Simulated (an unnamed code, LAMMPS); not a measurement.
# Structural relaxation of aqueous NH4+ and triflate, 1.9 mol of salt per kg of water on h-BN, from a frame at 400 K (164 atoms), part 2 of 3

How does aqueous NH4+ and triflate, 1.9 mol of salt per kg of water on h-BN, from a frame at 400 K (164 atoms) relax, and what do bonds, charges and levels look like afterwards?

unnamed code; Kohn-Sham DFT, revPBE+D4, PAW (set soft_2), plane waves.

The cell: 32 B, 33 N, 32 O, 1 S, 1 C, 3 F and 62 H. The network of contacts between molecules at the start is that of the classical potential that made the cell. Sampling is at Γ alone, for a cell whose shortest periodic width is 9 Å.

So far. Step 3 (Single point at the start): Neighbours are counted within 1.27 Å (H-N), 1.21 Å (H-O), 1.82 Å (N-B), 1.88 Å (O-S), 1.62 Å (F-C), 2.21 Å (C-S).

### Step 4. Relaxation

The atoms are relaxed in the fixed cell, aiming at the force tolerance of the input.

File input.yaml:

```yaml
crystal:
  lattice:
    - [10.0, 0.0, 0.0]
    - [0.0, 8.66025, 0.0]
    - [0.0, 0.0, 18.56534]
  atoms:
    [... the 164 atom lines of step 3 ...]
kpoints:
  mp_grid: { grid: [1, 1, 1] }
hamiltonian:
  xc: revpbe
  dispersion: d4
scf:
  occupations: { method: fixed }
output:
  forces: true
relax:
  f_tol: 0.05
  max_steps: 200
```

Started as:

```console
$ dft run input.yaml --threads 4 --pin off --max-ram 8192MiB --backend cpu --events-out ev --progress --plain --runs-dir out
```

Numbers of over 12 decimals in the logs are rounded to 6 here.

The program printed:

```text
[...]
Crystal: 164 atoms, lattice volume = 1607.805 Å³
Basis set: ecut = 420 eV, 31431 PW (Γ), exchange–correlation on 144×120×250 points (8 copies of the dense FFT grid, shifted against one another)
Bands: 437, of which v1, the nominal top of the filled ones, is band 273 counted from 1 (272 counted from 0)
Symmetry: 1 space group operations
[...]
k-points: 1
[...]
SCF iter   1: F=—  HF=-40611.062364 eV  |F-HF|=—  |Δ(HF+E_count)|=         —  Δρ=4.70e-3  dr2=4.25e-1  ethr=1.77e-3  ⟨swp⟩=5.0  Hψ=1410  notcnv=0  defer=159
[...]
SCF iter   3: F=—  HF=-40610.935422 eV  |F-HF|=—  |Δ(HF+E_count)|=   1.64e-2  Δρ=1.21e-3  dr2=2.69e-2  ethr=1.71e-5  ⟨swp⟩=3.0  Hψ=640  notcnv=0  defer=81
automatic band count: iteration 3 solves 356 bands in place of 437: the levels show a gap, and the empty bands left out lie too high to hold charge; the band table lists the bands solved (type scf.n_extra_bands for more)
SCF iter   4: F=—  HF=-40610.931580 eV  |F-HF|=—  |Δ(HF+E_count)|=   3.84e-3  Δρ=3.27e-4  dr2=2.65e-3  ethr=4.93e-6  ⟨swp⟩=3.0  Hψ=630  notcnv=0  defer=81
[...]
SCF iter   7: F=-40610.931491 eV  HF=-40610.931494 eV  |F-HF|=2.84e-6  |Δ(HF+E_count)|=   3.48e-6  Δρ=2.63e-5  dr2=9.24e-6  ethr=1.14e-8  ⟨swp⟩=5.0  Hψ=1110  notcnv=0
SCF 1 converged in 7 iterations: F = -40610.931491 eV  dr2 = 9.24e-6
[...]
relax step   1: F+E_penalty+E_count = -40610.93149147 eV  Δ(F+E_penalty+E_count) = +0.000e0 eV  max|allowed force component| = 2.815e0 eV/Å  Δτ_max = 0.0000 Å  (7 SCF iters, dr2 threshold 6.25e-5 eV, accepted)
[... from here on, the SCF cycles and remarks between the steps are left out ...]
relax step   2: F+E_penalty+E_count = -40614.10440214 eV  Δ(F+E_penalty+E_count) = -3.173e0 eV  max|allowed force component| = 1.663e0 eV/Å  Δτ_max = 0.1947 Å  (7 SCF iters, dr2 threshold 1.00e-4 eV, accepted)
relax step   3: F+E_penalty+E_count = -40615.43163976 eV  Δ(F+E_penalty+E_count) = -1.327e0 eV  max|allowed force component| = 1.568e0 eV/Å  Δτ_max = 0.1943 Å  (7 SCF iters, dr2 threshold 1.00e-4 eV, accepted)
relax step   4: F+E_penalty+E_count = -40616.12230892 eV  Δ(F+E_penalty+E_count) = -6.907e-1 eV  max|allowed force component| = 1.113e0 eV/Å  Δτ_max = 0.1935 Å  (7 SCF iters, dr2 threshold 1.00e-4 eV, accepted)
relax step   5: F+E_penalty+E_count = -40616.56976476 eV  Δ(F+E_penalty+E_count) = -4.475e-1 eV  max|allowed force component| = 7.886e-1 eV/Å  Δτ_max = 0.2000 Å  (7 SCF iters, dr2 threshold 1.00e-4 eV, accepted)
relax step   6: F+E_penalty+E_count = -40616.91357809 eV  Δ(F+E_penalty+E_count) = -3.438e-1 eV  max|allowed force component| = 6.676e-1 eV/Å  Δτ_max = 0.1900 Å  (7 SCF iters, dr2 threshold 1.00e-4 eV, accepted)
relax step   7: F+E_penalty+E_count = -40617.09926218 eV  Δ(F+E_penalty+E_count) = -1.857e-1 eV  max|allowed force component| = 7.970e-1 eV/Å  Δτ_max = 0.1945 Å  (7 SCF iters, dr2 threshold 1.00e-4 eV, accepted)
relax step   8: F+E_penalty+E_count = -40617.18190519 eV  Δ(F+E_penalty+E_count) = -8.264e-2 eV  max|allowed force component| = 5.590e-1 eV/Å  Δτ_max = 0.1906 Å  (6 SCF iters, dr2 threshold 1.00e-4 eV, accepted)
relax step   9: F+E_penalty+E_count = -40617.28853462 eV  Δ(F+E_penalty+E_count) = -1.066e-1 eV  max|allowed force component| = 6.997e-1 eV/Å  Δτ_max = 0.1925 Å  (7 SCF iters, dr2 threshold 1.00e-4 eV, accepted)
relax step  10: F+E_penalty+E_count = -40617.33975662 eV  Δ(F+E_penalty+E_count) = -5.122e-2 eV  max|allowed force component| = 1.336e0 eV/Å  Δτ_max = 0.1928 Å  (6 SCF iters, dr2 threshold 1.00e-4 eV, accepted)
relax step  11: F+E_penalty+E_count = -40617.44980220 eV  Δ(F+E_penalty+E_count) = -1.100e-1 eV  max|allowed force component| = 5.904e-1 eV/Å  Δτ_max = 0.2000 Å  (6 SCF iters, dr2 threshold 1.00e-4 eV, accepted)
relax step  12: F+E_penalty+E_count = -40617.52598599 eV  Δ(F+E_penalty+E_count) = -7.618e-2 eV  max|allowed force component| = 4.864e-1 eV/Å  Δτ_max = 0.1948 Å  (6 SCF iters, dr2 threshold 6.80e-5 eV, accepted)
relax step  13: F+E_penalty+E_count = -40617.57277793 eV  Δ(F+E_penalty+E_count) = -4.679e-2 eV  max|allowed force component| = 5.825e-1 eV/Å  Δτ_max = 0.1691 Å  (7 SCF iters, dr2 threshold 4.62e-5 eV, accepted)
relax step  14: F+E_penalty+E_count = -40617.61034870 eV  Δ(F+E_penalty+E_count) = -3.757e-2 eV  max|allowed force component| = 5.606e-1 eV/Å  Δτ_max = 0.1447 Å  (6 SCF iters, dr2 threshold 1.00e-4 eV, accepted)
relax step  15: F+E_penalty+E_count = -40617.64442879 eV  Δ(F+E_penalty+E_count) = -3.408e-2 eV  max|allowed force component| = 3.799e-1 eV/Å  Δτ_max = 0.1175 Å  (6 SCF iters, dr2 threshold 1.00e-4 eV, accepted)
relax step  16: F+E_penalty+E_count = -40617.66204895 eV  Δ(F+E_penalty+E_count) = -1.762e-2 eV  max|allowed force component| = 3.682e-1 eV/Å  Δτ_max = 0.1378 Å  (7 SCF iters, dr2 threshold 6.63e-5 eV, accepted)
relax step  17: F+E_penalty+E_count = -40617.67347833 eV  Δ(F+E_penalty+E_count) = -1.143e-2 eV  max|allowed force component| = 2.023e-1 eV/Å  Δτ_max = 0.0983 Å  (6 SCF iters, dr2 threshold 6.23e-5 eV, accepted)
[...]
relax step  46: F+E_penalty+E_count = -40617.94997131 eV  Δ(F+E_penalty+E_count) = -3.371e-3 eV  max|allowed force component| = 1.232e-1 eV/Å  Δτ_max = 0.0382 Å  (8 SCF iters, accepted)
[...]
relax step  51: F+E_penalty+E_count = -40617.95956055 eV  Δ(F+E_penalty+E_count) = +7.879e-3 eV  max|allowed force component| = 8.063e-1 eV/Å  Δτ_max = 0.1955 Å  (7 SCF iters, dr2 threshold 1.68e-5 eV, rejected (line search))
relax step  52: F+E_penalty+E_count = -40617.97534726 eV  Δ(F+E_penalty+E_count) = -7.907e-3 eV  max|allowed force component| = 1.247e-1 eV/Å  Δτ_max = 0.0956 Å  (9 SCF iters, accepted)
[...]
relax step  57: F+E_penalty+E_count = -40617.98303035 eV  Δ(F+E_penalty+E_count) = +1.417e-2 eV  max|allowed force component| = 1.213e0 eV/Å  Δτ_max = 0.1957 Å  (7 SCF iters, dr2 threshold 1.86e-5 eV, rejected (line search))
relax step  58: F+E_penalty+E_count = -40618.00660695 eV  Δ(F+E_penalty+E_count) = -9.409e-3 eV  max|allowed force component| = 3.618e-1 eV/Å  Δτ_max = 0.0967 Å  (9 SCF iters, accepted)
[...]
relax step  62: F+E_penalty+E_count = -40618.06141499 eV  Δ(F+E_penalty+E_count) = -1.340e-2 eV  max|allowed force component| = 2.873e-1 eV/Å  Δτ_max = 0.1951 Å  (9 SCF iters, accepted)
[...]
relax step  65: F+E_penalty+E_count = -40618.08937957 eV  Δ(F+E_penalty+E_count) = -1.035e-2 eV  max|allowed force component| = 2.512e-1 eV/Å  Δτ_max = 0.1409 Å  (9 SCF iters, accepted)
[...]
relax step  75: F+E_penalty+E_count = -40618.25437139 eV  Δ(F+E_penalty+E_count) = -5.408e-3 eV  max|allowed force component| = 1.753e-1 eV/Å  Δτ_max = 0.0614 Å  (8 SCF iters, accepted)
[...]
relax step  77: F+E_penalty+E_count = -40618.27035266 eV  Δ(F+E_penalty+E_count) = -9.961e-3 eV  max|allowed force component| = 1.718e-1 eV/Å  Δτ_max = 0.1952 Å  (6 SCF iters, dr2 threshold 3.62e-5 eV, accepted)
relax step  78: F+E_penalty+E_count = -40618.27493031 eV  Δ(F+E_penalty+E_count) = -4.578e-3 eV  max|allowed force component| = 1.406e-1 eV/Å  Δτ_max = 0.0474 Å  (5 SCF iters, dr2 threshold 2.41e-5 eV, accepted)
relax step  79: F+E_penalty+E_count = -40618.27993557 eV  Δ(F+E_penalty+E_count) = -5.005e-3 eV  max|allowed force component| = 7.651e-2 eV/Å  Δτ_max = 0.0694 Å  (6 SCF iters, dr2 threshold 1.32e-5 eV, accepted)
relax step  80: F+E_penalty+E_count = -40618.28270074 eV  Δ(F+E_penalty+E_count) = -2.765e-3 eV  max|allowed force component| = 8.916e-2 eV/Å  Δτ_max = 0.0761 Å  (9 SCF iters, accepted)
relax step  81: F+E_penalty+E_count = -40618.28495123 eV  Δ(F+E_penalty+E_count) = -2.250e-3 eV  max|allowed force component| = 9.858e-2 eV/Å  Δτ_max = 0.0849 Å  (9 SCF iters, accepted)
relax step  82: F+E_penalty+E_count = -40618.28764131 eV  Δ(F+E_penalty+E_count) = -2.690e-3 eV  max|allowed force component| = 7.939e-2 eV/Å  Δτ_max = 0.0842 Å  (6 SCF iters, dr2 threshold 9.72e-6 eV, accepted)
relax step  83: F+E_penalty+E_count = -40618.29024246 eV  Δ(F+E_penalty+E_count) = -2.601e-3 eV  max|allowed force component| = 7.655e-2 eV/Å  Δτ_max = 0.0964 Å  (7 SCF iters, dr2 threshold 4.09e-6 eV, accepted)
relax step  84: F+E_penalty+E_count = -40618.29183229 eV  Δ(F+E_penalty+E_count) = -1.590e-3 eV  max|allowed force component| = 6.112e-2 eV/Å  Δτ_max = 0.0786 Å  (7 SCF iters, dr2 threshold 3.80e-6 eV, accepted)
relax step  85: F+E_penalty+E_count = -40618.29309998 eV  Δ(F+E_penalty+E_count) = -1.268e-3 eV  max|allowed force component| = 5.626e-2 eV/Å  Δτ_max = 0.0506 Å  (8 SCF iters, accepted)
relax step  86: F+E_penalty+E_count = -40618.29283846 eV  Δ(F+E_penalty+E_count) = +2.615e-4 eV  max|allowed force component| = 1.449e-1 eV/Å  Δτ_max = 0.0905 Å  (9 SCF iters, rejected (line search))
relax step  87: F+E_penalty+E_count = -40618.29496854 eV  Δ(F+E_penalty+E_count) = -1.869e-3 eV  max|allowed force component| = 5.843e-2 eV/Å  Δτ_max = 0.0450 Å  (8 SCF iters, accepted)
relax step  88: F+E_penalty+E_count = -40618.29537135 eV  Δ(F+E_penalty+E_count) = -4.028e-4 eV  max|allowed force component| = 8.432e-2 eV/Å  Δτ_max = 0.0693 Å  (7 SCF iters, dr2 threshold 2.89e-6 eV, accepted)
relax step  89: F+E_penalty+E_count = -40618.29611275 eV  Δ(F+E_penalty+E_count) = -7.414e-4 eV  max|allowed force component| = 3.471e-2 eV/Å  Δτ_max = 0.0116 Å  (5 SCF iters, dr2 threshold 7.11e-6 eV, accepted)
relax step  90: F+E_penalty+E_count = -40618.29611404 eV  Δ(F+E_penalty+E_count) = -1.291e-6 eV  max|allowed force component| = 3.415e-2 eV/Å  Δτ_max = 0.0000 Å  (4 SCF iters, accepted)
SCF converged after 4 iterations
Free energy (F): -40618.296114 eV
[...]
Internal energy: -40618.296114 eV  (E = F + TS)
E sigma→0 (E₀):  -40618.296114 eV
Fermi energy:    0.840333 eV
[...]
--- Forces (eV/Å), atoms counted from 1 ---
  atom   1  B      0.00515976    -0.00202787     0.00080590
  atom   2  N     -0.00291482     0.00110860    -0.00119360
  atom   3  B      0.00332869    -0.00193964    -0.00003539
  atom   4  N     -0.00360186    -0.00091250    -0.00131103
  atom   5  B      0.00375037     0.00101516    -0.00021564
  atom   6  N     -0.00226946    -0.00160092    -0.00157255
  atom   7  B      0.00236218     0.00067287     0.00084504
  atom   8  N     -0.00306882     0.00034137     0.00007902
  atom   9  B      0.00107372    -0.00168273    -0.00108710
  atom  10  N      0.00406027     0.00015759     0.00184234
  atom  11  B     -0.00052783    -0.00087278    -0.00071712
  atom  12  N     -0.00109390    -0.00081033     0.00038124
  atom  13  B      0.00355351     0.00129922    -0.00056313
  atom  14  N     -0.00203242     0.00157533     0.00331379
[...]
atom 163  H     -0.00180199     0.00305889    -0.00388386
  atom 164  H     -0.00435242    -0.00088044     0.00639210
  max |Σ_I F_I| component: 8.79e-5 eV/Å
--- Relaxed structure (90 steps of the walk, 87 accepted, 0 SCFs on fresh bases) ---
  F+E_penalty+E_count = -40618.29611404 eV   max|allowed force component| = 3.415e-2 eV/Å
  atoms:
    - { symbol: B, position: [-0.017470, 0.021062, 0.014727] }
    - { symbol: N, position: [0.107034, 0.104205, 0.014724] }
    - { symbol: B, position: [0.107219, 0.271338, 0.014457] }
    - { symbol: N, position: [-0.018026, 0.354205, 0.013936] }
[...]
- { symbol: H, position: [0.104180, 0.235299, 0.293715] }
```

Elapsed: 13 min, on 4 threads of Intel Xeon 6975P-C (Granite Rapids), shared host; peak memory 2.1 GiB; 49 min of CPU time.

The steps of the relaxation (22 of 90):

| step | energy less that of the first step (eV) | largest force component (eV/Å) |
| --- | --- | --- |
| 1 | 0.0000 | 2.8146 |
| 5 | -5.6383 | 0.7886 |
| 9 | -6.3570 | 0.6997 |
| 14 | -6.6789 | 0.5606 |
| 18 | -6.7503 | 0.1483 |
| 22 | -6.7720 | 0.2158 |
| 26 | -6.7856 | 0.1517 |
| 31 | -6.8372 | 0.3159 |
| 35 | -6.8831 | 0.6304 |
| 39 | -6.9477 | 0.6713 |
| 43 | -7.0071 | 0.3622 |
| 48 | -7.0260 | 0.2058 |
| 52 | -7.0439 | 0.1247 |
| 56 | -7.0657 | 0.1998 |
| 60 | -7.0829 | 0.7802 |
| 65 | -7.1579 | 0.2512 |
| 69 | -7.2203 | 0.5244 |
| 73 | -7.3038 | 0.3092 |
| 77 | -7.3389 | 0.1718 |
| 82 | -7.3561 | 0.0794 |
| 86 | -7.3613 | 0.1449 |
| 90 | -7.3646 | 0.0341 |

Relaxation steps 51, 57, 86 were tried and not accepted.

The atoms that moved most (Å):

| atom | dx | dy | dz | length |
| --- | --- | --- | --- | --- |
| H154 | 0.902 | -2.402 | 1.724 | 3.091 |
| H127 | 2.339 | 0.730 | 1.091 | 2.682 |
| O153 | 1.090 | -1.852 | 1.437 | 2.584 |
| O147 | 0.862 | -1.188 | 1.707 | 2.251 |
| H149 | 0.896 | -1.292 | 1.553 | 2.210 |
| O108 | 0.827 | -1.914 | 0.451 | 2.133 |
| H110 | 0.744 | -1.850 | 0.685 | 2.109 |
| O102 | -0.834 | -1.733 | -0.806 | 2.086 |

The relaxation changed the energy by -44.9 meV/atom, and atoms moved by 1.0 Å r.m.s., 3.1 Å at most.

### Step 5. Local order after relaxation

Bonds before and after, by the cutoffs listed below:

| pair | bonds before | bonds after | mean before (Å) | mean after (Å) | spread before (Å) | spread after (Å) |
| --- | --- | --- | --- | --- | --- | --- |
| H-N | 4 | 4 | 1.026 | 1.042 | 0.017 | 0.007 |
| H-O | 58 | 58 | 1.000 | 0.984 | 0.000 | 0.008 |
| N-B | 96 | 96 | 1.443 | 1.444 | 0.000 | 0.004 |
| O-S | 3 | 3 | 1.459 | 1.473 | 0.005 | 0.007 |
| F-C | 3 | 3 | 1.378 | 1.347 | 0.016 | 0.001 |
| C-S | 1 | 1 | 1.943 | 1.878 | 0.000 | 0.000 |

Density 1.53 g/cm³, 9.804 Å³ an atom.

g(r), total and by pair (bins of 0.2 Å):

| r (Å) | total | H-H | H-N | H-B | H-O | H-F | H-C |
| --- | --- | --- | --- | --- | --- | --- | --- |
| 0.90 | 2.80 | 0.00 | 0.00 | 0.00 | 19.00 | 0.00 | 0.00 |
| 1.10 | 0.27 | 0.00 | 1.17 | 0.00 | 0.61 | 0.00 | 0.00 |
| 1.30 | 0.08 | 0.00 | 0.00 | 0.00 | 0.00 | 0.00 | 0.00 |
| 1.50 | 2.86 | 3.83 | 0.00 | 0.00 | 0.00 | 0.00 | 0.00 |
| 1.70 | 0.41 | 0.81 | 0.00 | 0.00 | 1.99 | 0.00 | 0.00 |
| 1.90 | 0.39 | 0.00 | 0.00 | 0.00 | 2.57 | 0.00 | 0.00 |
| 2.10 | 0.35 | 1.49 | 0.14 | 0.00 | 0.61 | 0.00 | 0.00 |
| 2.30 | 0.44 | 2.83 | 0.06 | 0.00 | 0.18 | 0.00 | 0.00 |
| 2.50 | 1.77 | 1.73 | 0.00 | 0.25 | 0.00 | 0.00 | 0.00 |
| 2.70 | 0.38 | 0.73 | 0.08 | 0.13 | 0.17 | 0.48 | 0.00 |
| 2.90 | 1.12 | 0.79 | 0.04 | 0.11 | 1.09 | 2.46 | 0.00 |
| 3.10 | 0.76 | 1.04 | 0.45 | 0.27 | 2.31 | 1.48 | 0.00 |
| 3.30 | 1.31 | 0.88 | 0.26 | 0.18 | 2.33 | 1.29 | 1.90 |
| 3.50 | 0.84 | 1.56 | 0.66 | 0.46 | 2.06 | 1.40 | 0.88 |
| 3.70 | 0.74 | 1.77 | 0.55 | 0.37 | 1.14 | 1.48 | 1.51 |
| 3.90 | 1.68 | 1.44 | 0.54 | 0.55 | 1.30 | 1.35 | 3.35 |
| 4.10 | 1.02 | 1.48 | 0.54 | 0.59 | 1.09 | 2.27 | 2.48 |
| 4.30 | 1.33 | 1.29 | 0.48 | 0.63 | 1.29 | 1.13 | 1.68 |
| 4.50 | 0.64 | 1.14 | 0.38 | 0.52 | 0.97 | 1.02 | 2.05 |
| 4.70 | 0.76 | 1.10 | 0.70 | 0.48 | 1.00 | 1.25 | 1.40 |
| 4.90 | 1.35 | 1.23 | 0.51 | 0.59 | 1.09 | 2.58 | 2.58 |
| 5.10 | 1.00 | 1.16 | 0.72 | 0.56 | 1.29 | 1.72 | 2.00 |
| 5.30 | 1.19 | 1.06 | 0.81 | 0.67 | 1.25 | 1.59 | 0.71 |
| 5.50 | 0.67 | 1.00 | 0.71 | 0.54 | 1.20 | 1.25 | 0.34 |
| 5.70 | 0.91 | 1.10 | 0.63 | 0.71 | 1.17 | 1.90 | 2.21 |
| 5.90 | 0.99 | 0.98 | 0.71 | 0.73 | 1.11 | 1.17 | 1.48 |
| 6.10 | 0.92 | 1.14 | 0.56 | 0.67 | 1.04 | 1.57 | 2.21 |
| 6.30 | 1.02 | 1.12 | 0.82 | 0.68 | 1.09 | 1.90 | 1.55 |

Bonds by pair of elements; cutoffs follow the first minimum of g(r), held within bounds set by covalent radii, and pairs that aren't listed don't count as bonded:

| pair A-B | cutoff (Å) | bonds | mean length (Å) | spread (Å) | shortest (Å) | B about A | A about B |
| --- | --- | --- | --- | --- | --- | --- | --- |
| H-N | 1.27 | 4 | 1.04 | 0.007 | 1.03 | 0.065 | 0.121 |
| H-O | 1.21 | 58 | 0.984 | 0.008 | 0.969 | 0.935 | 1.81 |
| N-B | 1.88 | 96 | 1.44 | 0.004 | 1.44 | 2.91 | 3 |
| O-S | 1.88 | 3 | 1.47 | 0.007 | 1.46 | 0.094 | 3 |
| F-C | 1.62 | 3 | 1.35 | 0.001 | 1.34 | 1 | 3 |
| C-S | 2.21 | 1 | 1.88 | 0 | 1.88 | 1 | 1 |

How many atoms have how many bonded neighbours:

| element | mean | 1 | 2 | 3 | 4 |
| --- | --- | --- | --- | --- | --- |
| B | 3 | 0 | 0 | 32 | 0 |
| C | 4 | 0 | 0 | 0 | 1 |
| F | 1 | 3 | 0 | 0 | 0 |
| H | 1 | 62 | 0 | 0 | 0 |
| N | 3.03 | 0 | 0 | 32 | 1 |
| O | 1.91 | 3 | 29 | 0 | 0 |
| S | 4 | 0 | 0 | 0 | 1 |

Bond angles (no mean is given where the spread exceeds 20°):

| angle | count | mean (°) | spread (°) |
| --- | --- | --- | --- |
| B-N-B | 96 | 120 | 0.2 |
| N-B-N | 96 | 120 | 0.2 |
| H-O-H | 29 | 105 | 2 |
| H-N-H | 6 | 110 | 1.9 |
| O-S-O | 3 | 114 | 1.2 |

Hydrogen bonds between water molecules (O–O under 3.5 Å, H–O···O angle under 30°):

| hydrogen bonds to other water | molecules |
| --- | --- |
| 0 | 0 |
| 1 | 2 |
| 2 | 4 |
| 3 | 10 |
| 4 | 13 |

Bond length by coordination (bonds to H left out):

| element | coordination | atoms | mean bond length (Å) |
| --- | --- | --- | --- |
| N | 3 | 32 | 1.44 |
| O | 1 | 3 | 1.47 |

Rings of the network by King's shortest-path rule, up to 12 atoms, one path for each pair of neighbours; H, halogens, alkali and alkaline-earth atoms are left out, and the last column divides by all other atoms, bonded or not:

| ring size (atoms) | rings | per network atom |
| --- | --- | --- |
| 6 | 32 | 0.323 |

With the cutoffs above, all B atoms have 3, all C atoms have 4, all F atoms have 1 and all H atoms have 1 bonded neighbour. The B-N-B angle averages 120° with a spread of 0.2°. The 29 water molecules hold 3.17 hydrogen bonds each to other water on average, with a mean O–O distance of 2.83 Å. All rings counted have 6 atoms.

[end of part 2 of 3]

[Logs are printed without paths, hosts, clocks, repeated set-up lines and the standing remarks that a program may print on its own settings, such as how far it seeks lower states.]

[Hosts, paths, dates, database ids (printed as entryN), source tags and the programs' standing remarks are cut or masked in the printed files.]
